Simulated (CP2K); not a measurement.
# Core excitations of pyrazole, part 2 of 2

Where do the core excitations of pyrazole lie (N K edge), and which settings decide that?

CP2K 2026.2; core excitations of pyrazole by linear-response TDDFT with core-valence separation.

So far. Step 2 (Relaxing the start structure): The optimisation converged. Bond lengths (Å): C1–C2 1.414, C1–C5 1.386, C2–N3 1.342, N3–N4 1.353, N4–C5 1.364, C–H 1.083 to 1.086, N–H 1.013. Step 4 (GW2X correction, N K edge): Against PBEh(45%) in aug-cc-pVDZ, the leading lines move by +4.89 eV (N3, to 401.00) and +4.77 eV (N4, to 403.06).

## Step 5: Another functional, N K edge

Level of this step: core excitations by linear-response TDDFT with core-valence separation, all-electron GAPW, PBE0 (CP2K).

Changed: functional from PBEh(45%) to PBE0.

Contents of run.inp:

```
&GLOBAL
  PROJECT mol
  RUN_TYPE ENERGY
  PRINT_LEVEL LOW
  PREFERRED_DIAG_LIBRARY SCALAPACK
&END GLOBAL
&FORCE_EVAL
  &DFT
    BASIS_SET_FILE_NAME EMSL_BASIS_SETS
    POTENTIAL_FILE_NAME POTENTIAL
    AUTO_BASIS RI_XAS MEDIUM
    CHARGE 0
    &MGRID
      CUTOFF 300
      REL_CUTOFF 50
      NGRIDS 5
    &END MGRID
    &QS
      METHOD GAPW
    &END QS
    &POISSON
      PERIODIC NONE
      PSOLVER WAVELET
    &END POISSON
    &SCF
      SCF_GUESS ATOMIC
      EPS_SCF 1.0E-07
      MAX_SCF 60
    &END SCF
    &XC
      &XC_FUNCTIONAL
        &HYB_GGA_XC_PBEH
        &END HYB_GGA_XC_PBEH
      &END XC_FUNCTIONAL
      &HF
        FRACTION 0.25
        &MEMORY
          MAX_MEMORY 6000
        &END MEMORY
      &END HF
    &END XC
    &XAS_TDP
      &DONOR_STATES
        DEFINE_EXCITED BY_INDEX
        ATOM_LIST 3 4
        STATE_TYPES 1s 1s
        N_SEARCH 5
        LOCALIZE
      &END DONOR_STATES
      TAMM_DANCOFF T
      N_EXCITED 30
      GRID N 150 200
      &KERNEL
        RI_REGION 3
        &XC_FUNCTIONAL
          &HYB_GGA_XC_PBEH
          &END HYB_GGA_XC_PBEH
        &END XC_FUNCTIONAL
        &EXACT_EXCHANGE
          FRACTION 0.25
        &END EXACT_EXCHANGE
      &END KERNEL
    &END XAS_TDP
    &LOCALIZE
    &END LOCALIZE
  &END DFT
  &SUBSYS
    &CELL
      ABC 13 13 13
      PERIODIC NONE
    &END CELL
    &TOPOLOGY
      &CENTER_COORDINATES
      &END CENTER_COORDINATES
    &END TOPOLOGY
    &COORD
      C     0.156918    1.002406    0.116764
      C     1.226971    0.094856   -0.062519
      N     0.796329   -1.168627   -0.196638
      N    -0.549344   -1.065797   -0.103101
      C    -0.982923    0.213603    0.086283
      H     0.205362    2.076269    0.250846
      H     2.292598    0.298327   -0.099677
      H    -1.110538   -1.906111   -0.175523
      H    -2.035372    0.455073    0.183564
    &END COORD
    &KIND C
      BASIS_SET aug-cc-pVDZ
      POTENTIAL ALL
    &END KIND
    &KIND N
      BASIS_SET aug-cc-pVDZ
      POTENTIAL ALL
    &END KIND
    &KIND H
      BASIS_SET aug-cc-pVDZ
      POTENTIAL ALL
    &END KIND
  &END SUBSYS
&END FORCE_EVAL
```

Launch:

```bash
$ OMP_NUM_THREADS=4 cp2k.psmp -i run.inp -o run.out
```

Numbers of over 12 decimals in the logs are rounded to 6 here.

The program printed:

```text
 [... SCF ...]
 Total energy:                                              -225.975258
 [...]
  # Start of calculations for donor state of type 1s for atom   3 of kind N
    The following localized MO(s) have been associated with the donor state(s)
    based on the overlap with the components of a minimal STO basis:
                                             Spin   MO index     overlap(sum)
                                                1          2          0.98981
[...]
Mulliken population analysis retricted to the associated MO(s) yields:
                                                  Spin  MO index     charge
                                                     1         1      0.989
    Calculations done:
    First singlet XAS excitation energy (eV):                391.361679
  !===========================================================================!
  !     End of TDDFPT driven X-rays absorption spectroscopy calculations      !
  !===========================================================================!
 ENERGY| Total FORCE_EVAL ( QS ) energy [hartree]           -225.975258
```

It took 34 s on 4 threads of Arm Neoverse V2, shared host; peak memory 1.7 GiB; 89 s of CPU time.

Against PBEh(45%) in aug-cc-pVDZ, the leading lines move by -6.54 eV (N3, to 389.57) and -6.93 eV (N4, to 391.36); the strength of N3's goes from 0.0512 to 0.0414. The next line of N3 over the strength cut lies 2.46 eV higher, against 3.24.

## Step 6: GW2X on another functional, N K edge

Changed: functional from PBEh(45%) to PBE0 and GW2X switched on. The orbitals of the earlier run with this functional and basis are copied in, so most of the SCF is skipped.

Contents of run.inp:

```
&GLOBAL
  PROJECT mol
  RUN_TYPE ENERGY
  PRINT_LEVEL LOW
  PREFERRED_DIAG_LIBRARY SCALAPACK
&END GLOBAL
&FORCE_EVAL
  &DFT
    BASIS_SET_FILE_NAME EMSL_BASIS_SETS
    POTENTIAL_FILE_NAME POTENTIAL
    AUTO_BASIS RI_XAS MEDIUM
    CHARGE 0
    &MGRID
      CUTOFF 300
      REL_CUTOFF 50
      NGRIDS 5
    &END MGRID
    &QS
      METHOD GAPW
    &END QS
    &POISSON
      PERIODIC NONE
      PSOLVER WAVELET
    &END POISSON
    &SCF
      SCF_GUESS RESTART
      EPS_SCF 1.0E-07
      MAX_SCF 60
    &END SCF
    &XC
      &XC_FUNCTIONAL
        &HYB_GGA_XC_PBEH
        &END HYB_GGA_XC_PBEH
      &END XC_FUNCTIONAL
      &HF
        FRACTION 0.25
        &MEMORY
          MAX_MEMORY 6000
        &END MEMORY
      &END HF
    &END XC
    &XAS_TDP
      &DONOR_STATES
        DEFINE_EXCITED BY_INDEX
        ATOM_LIST 3 4
        STATE_TYPES 1s 1s
        N_SEARCH 5
        LOCALIZE
      &END DONOR_STATES
      TAMM_DANCOFF T
      N_EXCITED 30
      GRID N 150 200
      &KERNEL
        RI_REGION 3
        &XC_FUNCTIONAL
          &HYB_GGA_XC_PBEH
          &END HYB_GGA_XC_PBEH
        &END XC_FUNCTIONAL
        &EXACT_EXCHANGE
          FRACTION 0.25
        &END EXACT_EXCHANGE
      &END KERNEL
      &GW2X
      &END GW2X
    &END XAS_TDP
    &LOCALIZE
    &END LOCALIZE
  &END DFT
  &SUBSYS
    &CELL
      ABC 13 13 13
      PERIODIC NONE
    &END CELL
    &TOPOLOGY
      &CENTER_COORDINATES
      &END CENTER_COORDINATES
    &END TOPOLOGY
    &COORD
      C     0.156918    1.002406    0.116764
      C     1.226971    0.094856   -0.062519
      N     0.796329   -1.168627   -0.196638
      N    -0.549344   -1.065797   -0.103101
      C    -0.982923    0.213603    0.086283
      H     0.205362    2.076269    0.250846
      H     2.292598    0.298327   -0.099677
      H    -1.110538   -1.906111   -0.175523
      H    -2.035372    0.455073    0.183564
    &END COORD
    &KIND C
      BASIS_SET aug-cc-pVDZ
      POTENTIAL ALL
    &END KIND
    &KIND N
      BASIS_SET aug-cc-pVDZ
      POTENTIAL ALL
    &END KIND
    &KIND H
      BASIS_SET aug-cc-pVDZ
      POTENTIAL ALL
    &END KIND
  &END SUBSYS
&END FORCE_EVAL
```

The program printed:

```text
 [... SCF ...]
 Total energy:                                              -225.975258
 [...]
  # Start of calculations for donor state of type 1s for atom   3 of kind N
    The following localized MO(s) have been associated with the donor state(s)
    based on the overlap with the components of a minimal STO basis:
                                             Spin   MO index     overlap(sum)
                                                1          2          0.98981
[...]
4                        0.000039
      Final GW2X shift for this donor MO (eV):  13.294518
    Calculations done:
    First singlet XAS excitation energy (eV):                404.656198
    Ionization potentials for XPS (GW2X):                    407.218264
  !===========================================================================!
  !     End of TDDFPT driven X-rays absorption spectroscopy calculations      !
  !===========================================================================!
 ENERGY| Total FORCE_EVAL ( QS ) energy [hartree]           -224.804270
```

Run time: 13 s. Hardware: 4 threads; peak memory 1.7 GiB.

The closing ENERGY line (-224.804 Ha) differs from the SCF total energy (-225.975 Ha); it is printed after the GW2X step and isn't used here.

Against PBEh(45%) in aug-cc-pVDZ, the leading lines move by +6.85 eV (N3, to 402.96) and +6.37 eV (N4, to 404.66). The next line of N3 over the strength cut lies 2.46 eV higher, against 3.24.

| atom | GW2X shift (eV) | core ionisation energy (eV) | leading line (eV) | term value (eV) |
| --- | --- | --- | --- | --- |
| N3 | 13.39 | 405.74 | 402.96 | 2.78 |
| N4 | 13.29 | 407.22 | 404.66 | 2.56 |

## Step 7: Another basis, N K edge

Changed: basis from aug-cc-pVDZ to pc-2.

Contents of run.inp:

```
&GLOBAL
  PROJECT mol
  RUN_TYPE ENERGY
  PRINT_LEVEL LOW
  PREFERRED_DIAG_LIBRARY SCALAPACK
&END GLOBAL
&FORCE_EVAL
  &DFT
    BASIS_SET_FILE_NAME EMSL_BASIS_SETS
    POTENTIAL_FILE_NAME POTENTIAL
    AUTO_BASIS RI_XAS MEDIUM
    CHARGE 0
    &MGRID
      CUTOFF 300
      REL_CUTOFF 50
      NGRIDS 5
    &END MGRID
    &QS
      METHOD GAPW
    &END QS
    &POISSON
      PERIODIC NONE
      PSOLVER WAVELET
    &END POISSON
    &SCF
      SCF_GUESS ATOMIC
      EPS_SCF 1.0E-07
      MAX_SCF 60
    &END SCF
    &XC
      &XC_FUNCTIONAL
        &HYB_GGA_XC_PBEH
          _BETA 0.45
        &END HYB_GGA_XC_PBEH
      &END XC_FUNCTIONAL
      &HF
        FRACTION 0.45
        &MEMORY
          MAX_MEMORY 6000
        &END MEMORY
      &END HF
    &END XC
    &XAS_TDP
      &DONOR_STATES
        DEFINE_EXCITED BY_INDEX
        ATOM_LIST 3 4
        STATE_TYPES 1s 1s
        N_SEARCH 5
        LOCALIZE
      &END DONOR_STATES
      TAMM_DANCOFF T
      N_EXCITED 30
      GRID N 150 200
      &KERNEL
        RI_REGION 3
        &XC_FUNCTIONAL
          &HYB_GGA_XC_PBEH
            _BETA 0.45
          &END HYB_GGA_XC_PBEH
        &END XC_FUNCTIONAL
        &EXACT_EXCHANGE
          FRACTION 0.45
        &END EXACT_EXCHANGE
      &END KERNEL
    &END XAS_TDP
    &LOCALIZE
    &END LOCALIZE
  &END DFT
  &SUBSYS
    &CELL
      ABC 13 13 13
      PERIODIC NONE
    &END CELL
    &TOPOLOGY
      &CENTER_COORDINATES
      &END CENTER_COORDINATES
    &END TOPOLOGY
    &COORD
      C     0.156918    1.002406    0.116764
      C     1.226971    0.094856   -0.062519
      N     0.796329   -1.168627   -0.196638
      N    -0.549344   -1.065797   -0.103101
      C    -0.982923    0.213603    0.086283
      H     0.205362    2.076269    0.250846
      H     2.292598    0.298327   -0.099677
      H    -1.110538   -1.906111   -0.175523
      H    -2.035372    0.455073    0.183564
    &END COORD
    &KIND C
      BASIS_SET pc-2
      POTENTIAL ALL
    &END KIND
    &KIND N
      BASIS_SET pc-2
      POTENTIAL ALL
    &END KIND
    &KIND H
      BASIS_SET pc-2
      POTENTIAL ALL
    &END KIND
  &END SUBSYS
&END FORCE_EVAL
```

The program printed:

```text
 [... SCF ...]
 Total energy:                                              -226.037445
 [...]
  # Start of calculations for donor state of type 1s for atom   3 of kind N
    The following localized MO(s) have been associated with the donor state(s)
    based on the overlap with the components of a minimal STO basis:
                                             Spin   MO index     overlap(sum)
                                                1          2          0.99868
[...]
Mulliken population analysis retricted to the associated MO(s) yields:
                                                  Spin  MO index     charge
                                                     1         1      1.000
    Calculations done:
    First singlet XAS excitation energy (eV):                397.893707
  !===========================================================================!
  !     End of TDDFPT driven X-rays absorption spectroscopy calculations      !
  !===========================================================================!
 ENERGY| Total FORCE_EVAL ( QS ) energy [hartree]           -226.037445
```

It took 45 s on 4 threads; peak memory 2.4 GiB; 2 min of CPU time.

Against PBEh(45%) in aug-cc-pVDZ, the leading lines move by -0.42 eV (N3, to 395.69) and -0.40 eV (N4, to 397.89); the strength of N3's goes from 0.0512 to 0.0541. The next line of N3 over the strength cut lies 3.72 eV higher, against 3.24.

| atom | energy (eV) | states | strength, one atom |
| --- | --- | --- | --- |
| N3 (bonded to C and N) | 395.69 | 1 | 0.0541 |
|  | 399.41 | 1 | 0.0097 |
|  | 400.46 | 1 | 0.0223 |
|  | 400.78 | 1 | 0.0033 |
| N4 (bonded to C, N and H) | 397.89 | 1 | 0.0376 |
|  | 399.62 | 1 | 0.0193 |
|  | 402.51 | 1 | 0.0321 |
|  | 402.58 | 1 | 0.0022 |

## Step 8: The N K edge level by level

| level | exact exchange (%) | N3 (eV) | N4 (eV) |
| --- | --- | --- | --- |
| PBE0 | 25 | 389.57 | 391.36 |
| PBEh(45%) | 45 | 396.11 | 398.29 |
| PBE0 + GW2X | 25 | 402.96 | 404.66 |
| PBEh(45%) + GW2X | 45 | 401.00 | 403.06 |

Leading lines.

## Step 9: What came out

| Quantity | Value |
| --- | --- |
| N 1s ionisation energy, PBEh(45%) + GW2X | N3 405.96 and N4 407.38 eV |
| N K edge, leading lines, PBEh(45%) + GW2X | N3 401.00 eV and N4 403.06 eV |

With GW2X the ionisation energy of N3 follows the functional less (405.74 and 405.96 eV) than the term value does (2.78 and 4.96 eV). At the N K edge the leading line of N3 moves from 389.6 eV (PBE0) to 396.1 eV (PBEh(45%)); with GW2X it lies at 403.0 eV (PBE0) and 401.0 eV (PBEh(45%)). At PBEh(45%) + GW2X the leading lines run from N3 (bonded to C and N) to N4 (bonded to C, N and H) over 2.06 eV. Lines are vertical, at one geometry, with no vibrational structure. GW2X ionisation energies and lines can be off by 1 to 2 eV either way, and a good line position may hide errors that cancel. These values hold no scalar relativity, about 0.2 eV for N 1s. Rydberg lines, and the discretised continuum above threshold, depend on the basis and the box.

[Banner, clock and machine lines of the logs are left out without a mark of their own.]

[Logs are printed without paths, hosts, clocks, repeated set-up lines and the standing remarks that a program may print on its own settings, such as how far it seeks lower states.]

[Hosts, paths, dates, database ids (printed as entryN), source tags and the programs' standing remarks are cut or masked in the printed files.]
